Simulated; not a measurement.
# Rh(111) / 2 × (2 Zn(0001), 2 Rh(111)) / Rh(111): do interface resistances add?

Wanted: transmission through repeats of Rh(111) / 2 × (2 Zn(0001), 2 Rh(111)) / Rh(111).

Method: plane-wave DFT, PBE, PAW files; ballistic transport by layer matching (Landauer), zero bias.

**1. The starting structure**

The cell holds 14 atoms: 10 Rh and 4 Zn. Its edges and angles: a = 2.689 Å, b = 2.689 Å, c = 31.710 Å, α = 87.6°, β = 92.4°, γ = 120.0°. It derives from Rh and Zn. Regions: lead, 8 atoms (8 Rh); films, 6 atoms (4 Zn and 2 Rh). The structure is stacked along c, and the current runs across the ab planes.

**2. With 2 films**

The film is laid into the lead at the lead's in-plane lattice, and the cell closes on the lead's own image. The mesh across the current, 32×32, is finer than the density's, because channels open and close sharply across the zone. Energies from -1 to 1 eV in steps of 0.036 eV cover the slope of the Fermi function at 300 K, so the program can form a conductance.

Input file input.yaml:

```yaml
crystal:
  lattice:
    - [2.6891977995, 0.0, 0.0]
    - [-1.3445988998, 2.3289136102, 0.0]
    - [-1.3445988998, 0.7763045367, 31.6719062901]
  atoms:
    - { symbol: Rh, position: [0.0115545135, 0.9884454865, 0.0346635404] }
    - { symbol: Rh, position: [0.3679968738, 0.6320031262, 0.1039906213] }
    - { symbol: Rh, position: [0.7244392341, 0.2755607659, 0.1733177022] }
    - { symbol: Rh, position: [0.0808815944, 0.9191184056, 0.2426447831] }
    - { symbol: Zn, position: [0.4385498241, 0.5614501759, 0.3156494724] }
    - { symbol: Zn, position: [0.7974439234, 0.2025560766, 0.3923317702] }
    - { symbol: Rh, position: [0.1551121532, 0.8448878468, 0.4653364596] }
    - { symbol: Rh, position: [0.5115545135, 0.4884454865, 0.5346635404] }
    - { symbol: Zn, position: [0.8692227433, 0.1307772567, 0.6076682298] }
    - { symbol: Zn, position: [0.2281168425, 0.7718831575, 0.6843505276] }
    - { symbol: Rh, position: [0.5857850723, 0.4142149277, 0.7573552169] }
    - { symbol: Rh, position: [0.9422274326, 0.0577725674, 0.8266822978] }
    - { symbol: Rh, position: [0.2986697929, 0.7013302071, 0.8960093787] }
    - { symbol: Rh, position: [0.6551121532, 0.3448878468, 0.9653364596] }
kpoints:
  mp_grid: { grid: [16, 16, 1] }
hamiltonian:
  xc: pbe
scf:
  occupations: { method: fermi_dirac, width: 0.1 }
output:
  transmission: { leads: [[0, 1]], kmesh: [32, 32], e_range: [-1.0, 1.0], de: 0.036 }
  write_potential: true
  write_density: true
  volumetric_format: npy
  elf: true
```

Started as:

```bash
> dft run input.yaml --threads 4 --pin off --max-ram 8192MiB --backend cpu --events-out ev --progress --plain --runs-dir out
```

Numbers of over 12 decimals in the logs are rounded to 6 here.

The log of the run:

```text
Warning: crystal.symmetry: narrowed to the stabiliser of the k-point mesh — unitary ops 12 → 4; excluded 8 operations that carry a point of the 16×16×1 mesh (shift [0, 0, 0]) off the mesh (the run samples exactly the mesh kpoints.mp_grid names, as under crystal.symmetry.detect: false, and its converged state has the mesh's symmetry, not the crystal's; ε∞, the Born charges and the force constants of a linear response (`dielectric:` by the response, `phonons.method: dfpt`) are averaged over those of the crystal's operations that the state keeps within a tolerance, where `mesh_tensors`, `unaveraged_element` or `gamma_mean_max_change_ev_ang2` stands beside them; [rest of the remark cut]
Engine: dft, aarch64-unknown-linux-gnu
Pseudopotentials: kind: paw
Pseudopotential: Rh, paw, valence charge 17, recommended cutoff 420 eV (normal), Rh.paw
Pseudopotential: Zn, paw, valence charge 12, recommended cutoff 420 eV (normal), Zn.paw
Functional definition: PBE
  parameter kappa = 0.804
  parameter beta = 0.066725
  exchange = pbe_x(kappa = kappa, mu = beta*pi^2/3)
  correlation = pbe_c(beta = beta)
Crystal: 14 atoms, lattice volume = 198.358 Å³
Basis set: ecut = 420 eV, 3945 PW (Γ)
Bands: 131, of which v1, the nominal top of the filled ones, is band 109 counted from 1 (108 counted from 0)
Symmetry: 4 space group operations
k-points: 73 of 256
Non-local potential: Rh, projectors of the file, l = 0: 3, l = 1: 2, l = 2: 2, l = 3: 1
Non-local potential: Zn, projectors of the file, l = 0: 2, l = 1: 2, l = 2: 3, l = 3: 1
PAW form: soft (Blöchl's): semilocal exchange-correlation on the pseudo side does not see the compensation charge
PAW one-centre angular grid: Rh, 590 points (default); XC on 64 Gauss nodes
PAW one-centre angular grid: Zn, 590 points (default); XC on 64 Gauss nodes
Initial density: superposition of atomic densities (neutral atoms: chi_scale 0, normalization atom), corrected by the library's trained network
Initial wavefunctions: pseudopotential atomic-orbital guess
Functional: x = pbe(κ = 0.804, μ = 0.219515), c = pbe(β = 0.066725)
SCF iter   1: F=—  HF=-77305.759740 eV  |F-HF|=—  |Δ(HF+E_count)|=         —  Δρ=9.31e-3  dr2=6.61e0  ethr=1.77e-3  ⟨swp⟩=5.3  Hψ=32925  notcnv=0  defer=130
preconditioner: auto → Kerker (q_TF=auto, 2.772 Å⁻¹)  [metal: Δε(μ)=0.002 eV  Ē_g=7.752 eV  σ=0.100 eV  W_gap=0.00  n_scr=62 (ndim 8)  ℏωp=31.0 eV  f_vac=0.000  D(μ)=15.75/eV (n_scr^D=200)]
SCF iter   2: F=—  HF=-77305.751406 eV  |F-HF|=—  |Δ(HF+E_count)|=   8.33e-3  Δρ=4.48e-3  dr2=2.20e0  ethr=1.77e-3  ⟨swp⟩=1.1  Hψ=11036  notcnv=0  defer=123
SCF iter   3: F=—  HF=-77305.745056 eV  |F-HF|=—  |Δ(HF+E_count)|=   6.35e-3  Δρ=9.15e-4  dr2=1.42e-1  ethr=1.01e-3  ⟨swp⟩=1.0  Hψ=9224  notcnv=0  defer=174
SCF iter   4: F=—  HF=-77305.744373 eV  |F-HF|=—  |Δ(HF+E_count)|=   6.83e-4  Δρ=6.20e-4  dr2=9.21e-3  ethr=6.51e-5  ⟨swp⟩=1.0  Hψ=9224  notcnv=0  defer=174
SCF iter   5: F=—  HF=-77305.744053 eV  |F-HF|=—  |Δ(HF+E_count)|=   3.21e-4  Δρ=2.26e-4  dr2=1.52e-3  ethr=4.22e-6  ⟨swp⟩=2.0  Hψ=10583  notcnv=0  defer=174
SCF iter   6: F=—  HF=-77305.744033 eV  |F-HF|=—  |Δ(HF+E_count)|=   1.93e-5  Δρ=9.01e-5  dr2=5.31e-5  ethr=6.99e-7  ⟨swp⟩=1.0  Hψ=9224  notcnv=0  defer=174
SCF iter   7: F=—  HF=-77305.744556 eV  |F-HF|=—  |Δ(HF+E_count)|=   5.23e-4  Δρ=2.11e-5  dr2=2.98e-6  ethr=2.44e-8  ⟨swp⟩=1.3  Hψ=9435  notcnv=0  defer=176
SCF iter   8: F=—  HF=-77305.744556 eV  |F-HF|=—  |Δ(HF+E_count)|=   8.17e-8  Δρ=7.32e-6  dr2=9.10e-7  ethr=1.37e-9  ⟨swp⟩=1.8  Hψ=11449  notcnv=0  defer=176
SCF iter   9: F=—  HF=-77305.744556 eV  |F-HF|=—  |Δ(HF+E_count)|=   6.71e-9  Δρ=6.71e-6  dr2=1.43e-7  ethr=4.17e-10  ⟨swp⟩=2.0  Hψ=10744  notcnv=0  defer=176
SCF iter  10: F=-77305.744556 eV  HF=-77305.744556 eV  |F-HF|=2.67e-8  |Δ(HF+E_count)|=   3.47e-8  Δρ=1.97e-6  dr2=2.51e-8  ethr=4.59e-11  ⟨swp⟩=8.3  Hψ=25083  notcnv=0
SCF 1 converged in 10 iterations: F = -77305.744556 eV  dr2 = 2.51e-8
  greatest PAW one-centre occupation: 1.000 electrons in one spin orbital (limit 2), on the Rh atom at site 12 (counted from 0), in its partial waves of l = 0
transmission: 1420 of 14196 steps passed
transmission: 2840 of 14196 steps passed
[...]
transmission: 14196 of 14196 steps passed
SCF converged after 10 iterations
Free energy (F): -77305.744556 eV
Harris-Foulkes:  -77305.744556 eV  (|F-HF|=2.67e-8)
Internal energy: -77305.227976 eV  (E = F + TS)
E sigma→0 (E₀):  -77305.486266 eV
Entropy (-TS):   -0.516580 eV (-36.899 meV/atom)
Fermi energy:    18.804815 eV
--- Per-component energies (eV) ---
  E_band       = -867.207555
  E_kinetic    = 6259.185276
  E_local      = -36066.624533  (includes V_loc(G=0)·N_el)
  E_nonlocal   = 5991.829668
  E_hartree    = 15113.540899
  E_xc         = -2770.143598
  E_vxc        = -2996.648006  (∫ρ·V_xc dr)
  E_paw        = -43170.904284  (= ΣΔE_a)
  E_vpaw       = -4282.035809  (= ΣTr[D̂ρ^β])
  E_aug_tail   = 0.007166  (compensation charges beyond the density's cutoff)
  E_ewald      = -22662.118570
  E_smearing   = -0.516580  (= −TS)
  E_closure    = 0.000000  (closes the sum)
  Σ components = -77305.744556   (vs F -77305.744556, Δ=0.00e0)
--- Band table (eV; the first three rows and the last of 73) ---
  k-point 0: bands = [... 105 lower, 17.7687, 17.8206, 17.8208, 17.9010, 17.9945, 17.9945, 18.0238, 18.0246, ... 18 higher]
  k-point 1: bands = [... 105 lower, 17.7275, 17.7369, 17.8674, 17.8873, 17.9613, 17.9825, 18.0293, 18.0574, ... 18 higher]
  k-point 2: bands = [... 105 lower, 17.3095, 17.5796, 17.6042, 17.7948, 17.8816, 17.8874, 17.9075, 18.0895, ... 18 higher]
  k-point 72: bands = [... 105 lower, 19.4179, 19.4689, 19.5267, 19.5933, 19.6506, 19.6936, 19.7609, 19.7837, ... 18 higher]
--- Transmission ---
  basis      : 55 plane waves across, 52 finite elements along
  points     : 273, standing for a mesh of 32 x 32
  filling    : by the input's occupations and mesh, since the crystals that have channels conduct as metals do. If one of these is a semiconductor, that mesh has misplaced its level
  energies   : 56 from -1.000000 to 0.980000 eV about the Fermi level, 0.036000 eV apart; the leads are filled to 0.000000 eV, and channels, transmission and decay are at 0.008000 eV
  crystal 0  : Rh1, at the sites [0, 1], period 2.1957 Å, over 17.57 Å; its Hamiltonian steps by up to 8.9 meV
    offset         : up to 0.0000 Å between an atom of the period and one for which it stands
    filled         : 10.5 meV under the level at which it is neutral
    channels       : 1.792969e0 a spin
    conductance    : 2.2248e15 S/m² at 300 K; may be off by some 0.0 % by where its bands' edges are placed, 3.0 % from the k-mesh, 0.2 % from the distance to neutral
    slowest decay  : 0.0851 /Å at (0.4062, 0.1875)
  junction   : crystal 0 to crystal 0, 0.70 to 30.17 Å
    transmission   : 4.801274e-1 a spin
    conductance    : 6.0129e14 S/m² at 300 K (5.8782e14 on every other point, 5.9956e14 on every other energy)
    error estimate : 0.3 % from the energy spacing and 0.5 % from band edges of the leads and from resonances (wavevectors taken as independent; lower de), 5.1 % from the k-mesh, 1355.3 % from the steps of its leads' Hamiltonians or their offsets (lay more layers), 0.4 % from the distance to neutral
    resistance     : 1.2136e-3 Ω µm² beyond half of each lead's own
```

Wall time 7.1 min (4 threads of Arm Neoverse V2, shared host); peak memory 1.6 GiB.

This step gave:

- free energy: -77305.7446 eV
- energy at zero smearing: -77305.4863 eV
- Fermi energy: 18.80 eV
- cell area: 6.263 Å²
- step of the lead's potential: 8.9 meV
- ballistic conductance of the lead: 2.22e15 S/m²
- estimated errors of the lead's conductance: 0, 3, 0.2 % (band edges, k-mesh, distance from neutral)
- lead conductance per cell: 1.798 G₀
- conductance of the junction: 6.01e14 S/m²
- junction conductance per cell: 0.4860 G₀
- estimated errors of the junction's conductance: 0.3, 0.5, 5.1, 1355, 0.4 % (energy step, band edges, k-mesh, leads' steps, distance from neutral)
- area resistance that the stack adds (contact term taken off, spin by spin): 1.214 fΩ m²

Per spin. Table of transmission, zone mean by energy, zero at the Fermi level:

```tsv
energy (eV)	transmission, zone mean
-1.000	0.531
-0.928	0.517
-0.856	0.467
-0.784	0.434
-0.712	0.447
-0.676	0.419
-0.604	0.401
-0.532	0.461
-0.460	0.452
-0.388	0.443
-0.316	0.472
-0.244	0.490
-0.172	0.538
-0.136	0.543
-0.100	0.502
-0.028	0.507
0.008	0.480
0.080	0.468
0.116	0.541
0.152	0.527
0.224	0.446
0.296	0.439
0.368	0.457
0.440	0.417
0.512	0.447
0.584	0.463
0.656	0.501
0.692	0.496
0.728	0.516
0.764	0.512
0.836	0.497
0.872	0.521
0.908	0.465
0.980	0.434
```

Per spin. Open channels, zone mean, lead against energy, zero at the Fermi level:

energy (eV), open channels, zone mean, lead and a bar from the least value:
```
   -1.000       1.80 ##########################
   -0.928       1.79 ##########################
   -0.856       1.79 ##########################
   -0.784       1.70 ########################
   -0.712       1.75 #########################
   -0.676       1.75 #########################
   -0.604       1.73 ########################
   -0.532       1.73 ########################
   -0.460       1.71 ########################
   -0.388       1.71 ########################
   -0.316       1.67 #######################
   -0.244       1.68 #######################
   -0.172       1.72 ########################
   -0.100       1.78 #########################
   -0.028       1.79 ##########################
    0.008       1.79 ##########################
    0.080       1.83 ###########################
    0.152       1.85 ###########################
    0.224       1.91 ############################
    0.296       1.97 ##############################
    0.368       1.98 ##############################
    0.440       1.97 ##############################
    0.512       1.85 ###########################
    0.584       1.61 ######################
    0.656       1.39 #################
    0.692       1.29 ##############
    0.764       1.07 #########
    0.836       0.96 #######
    0.908       0.79 ###
    0.980       0.65
```

Transmission over k1 and k2. At 0.0080 eV from the Fermi level.

Ten even steps from '_' (0.000) to '@' (0.998), each cell a mean:
```
::====##==@@@@@@@@@@@@@@@@##**::**::__--__**%%%%@@@@@@%%%%__--..
******----@@%%%%########%%%%++==**--**##..__..::------::::__....
%%##::**==@@%%**::........++##@@==**::##%%@@++::____________==@@
@@@@@@%%%%@@@@%%--__......__++@@@@@@%%%%@@@@@@%%==__________##@@
@@@@@@##++**%%%%**::......__::**%%%%**++**%%@@@@@@%%..______%%@@
@@@@%%**..__::==**++--..____..==****--__..--##@@@@@@@@--____##@@
@@@@%%**..__....::----::..__..::----::__..__..++%%@@@@@@==__==@@
@@@@@@##..__::..__..::::....__..::::..__..::____==%%@@@@%%__..++
%%##@@%%++......______....________....______..__..**%%@@**##--::
::**..##%%%%**==--::....______________....::::--++##%%@@::##::..
--==%%==++@@@@%%**==--::..______________..::--++**%%@@@@----##==
::::..++--@@@@%%**==--::....______________..::--==++##@@@@**::--
**::--@@--@@%%**::....____________________..____....::--**%%**##
%%::::__%%@@@@%%::__..::____..::....__....::..____....__..##@@@@
@@@@::__**@@@@@@##--__....__..----::..__..::--::....::__..**%%@@
@@@@**__..++@@@@@@%%++..____--++++--..____..--++++--..__..**%%@@
@@@@%%______==@@@@@@@@##==--++####**::__......--**##**====##@@@@
@@@@%%________..##@@@@@@@@%%%%@@@@%%==__..::..__==%%@@@@##%%@@@@
@@@@++____________--##@@@@%%++##**@@##--..______..**@@@@**##++%%
%%::..____________....::::%%**==--**%%##**++====++##%%@@====--##
::::--__**##@@@@@@##**--..--..::%%----%%@@@@@@@@@@@@@@@@::++**::
--::::**%%@@@@@@@@@@@@@@++##..----::==%%%%@@@@@@@@@@@@@@##@@::--
```
Columns: k1 (b1) from -0.5 to 0.469; rows upwards: k2 (b2) from -0.5 to 0.469.

Open channels over k1 and k2. At 0.0080 eV from the Fermi level.

Ten even steps from '_' (0.00) to '@' (3.00), each cell a mean:
```
%%%%##**%%**------------++%%****@@%%****--::--------------::++**
==**##******++------------******##****==--__..------------__..==
++%%****@@@@%%##**%%@@@@****@@%%@@##**%%**------++**==****------
--====**@@%%**%%****@@@@%%**%%**%%%%%%**==--------====**==------
--------##%%********######**********@@**--------------****------
--------%%**********************************------------==------
--------@@@@@@**************************%%@@%%==----------__::--
====----%%%%@@****************************%%@@%%==----====....--
==%%++++****##******************************##**********%%--++++
##******@@%%******************####****************%%%%##******##
@@%%%%**@@%%******************@@@@%%******************@@%%**%%@@
%%%%******%%####****************%%%%******************##@@******
==****==%%**####**************************************####****%%
++--::::**++----++##@@##****************************@@####----**
----..__----------**@@@@%%**************************@@@@@@------
------::------------==%%##**************************####@@------
--------**==------------==**%%************************%%**------
--------==**--------------**@@####**##**%%@@@@****##**##@@**----
==------****++**==------**%%**%%@@%%@@****@@@@%%**%%%%@@@@****%%
==--..__====--====--..__==++****######**============######****##
##**==..--------------..--****##@@****##==------------**##**%%##
@@%%**--++--------------++==**@@@@%%**++**------------==##==**@@
```
Columns: k1 (b1) from -0.5 to 0.469; rows upwards: k2 (b2) from -0.5 to 0.469.

ELF in the ca plane at fractional y = 0.058, with atoms of Rh and Zn within 0.2 Å of it. It is the smooth field of the valence electrons, not physical close to the nuclei.

Values, 5 rows by 16 columns, each cell a mean:
```
0.63 0.27 0.25 0.23 0.35 0.28 0.32 0.32 0.25 0.27 0.26 0.10 0.17 0.25 0.22 0.21
0.28 0.22 0.24 0.24 0.56 0.42 0.25 0.23 0.23 0.25 0.26 0.07 0.16 0.25 0.22 0.21
0.26 0.22 0.24 0.24 0.49 0.35 0.28 0.30 0.25 0.27 0.26 0.17 0.22 0.33 0.40 0.23
0.57 0.26 0.25 0.22 0.24 0.24 0.52 0.55 0.27 0.25 0.25 0.26 0.28 0.48 0.54 0.23
0.75 0.31 0.25 0.20 0.22 0.24 0.55 0.56 0.27 0.26 0.25 0.21 0.24 0.35 0.40 0.23
```
Columns run along c (16.0 Å, from fractional 0.03 to 0.53 of the cell), rows up along a (2.7 Å). Atoms in or near the plane, at fractional coordinates: Rh at (0.03, 0.01).

Valence density in the ca plane at fractional y = 0.058, with atoms of Rh and Zn within 0.2 Å of it. It is the smooth field of the valence electrons, not physical close to the nuclei.

Values in e/Å³, 5 rows by 16 columns, each cell a mean:
```
 5  1  0  0  1  1  1  1  0  0  0  3  1  0  0  0
 1  0  1  0  4  2  0  0  0  0  0  5  1  0  0  0
 1  0  1  0  3  1  1  1  0  0  0  1  0  1  2  0
 4  1  0  0  1  0  4  4  0  0  0  0  0  3  4  0
10  1  0  0  0  0  4  4  0  0  0  0  0  1  2  0
```
Columns run along c (16.0 Å, from fractional 0.03 to 0.53 of the cell), rows up along a (2.7 Å). Atoms in or near the plane, at fractional coordinates: Rh at (0.03, 0.01).

Electrostatic potential energy in the ca plane at fractional y = 0.058, with atoms of Rh and Zn within 0.2 Å of it. With pseudopotentials it is smooth inside the atoms' cores, unlike the true potential.

Ten even steps from '0' (-53 eV) to '9' (21 eV), each cell a mean:
```
00379999999977899754699999999986568999899999
44799999999743589988999999999964457999999999
88999988999510379999999999999964457999999999
99999988999621489998999999999986568998678999
87899999999855799854689999999998899985236999
32589999999988999510279999999999999973015899
00279999999999998300169999999999999984126999
00169999999999998400279999999998789997568999
```
Columns run along c (16.0 Å, from fractional 0.03 to 0.53 of the cell; values clipped at the 3rd and 97th percentile), rows up along a (2.7 Å). Atoms in or near the plane, at fractional coordinates: Rh at (0.03, 0.01).

The lead's potential steps by 8.9 meV from period to period, small in itself. The program estimates the junction's conductance to 5.1 % from the k-mesh, 0.4 % from the leads' distance from neutral and 1355 % from their steps; more lead layers would test the latter.

By hand: 1/G − 1/G_lead = 1/0.6013 − 1/2.225 = 1.21 fΩ m² with G in 10¹⁵ S/m².

(Part 1 of 3 ends here.)

[Logs are printed without paths, hosts, clocks, repeated set-up lines and the standing remarks that a program may print on its own settings, such as how far it seeks lower states.]

[Hosts, paths, dates, database ids (printed as entryN), source tags and the programs' standing remarks are cut or masked in the printed files.]
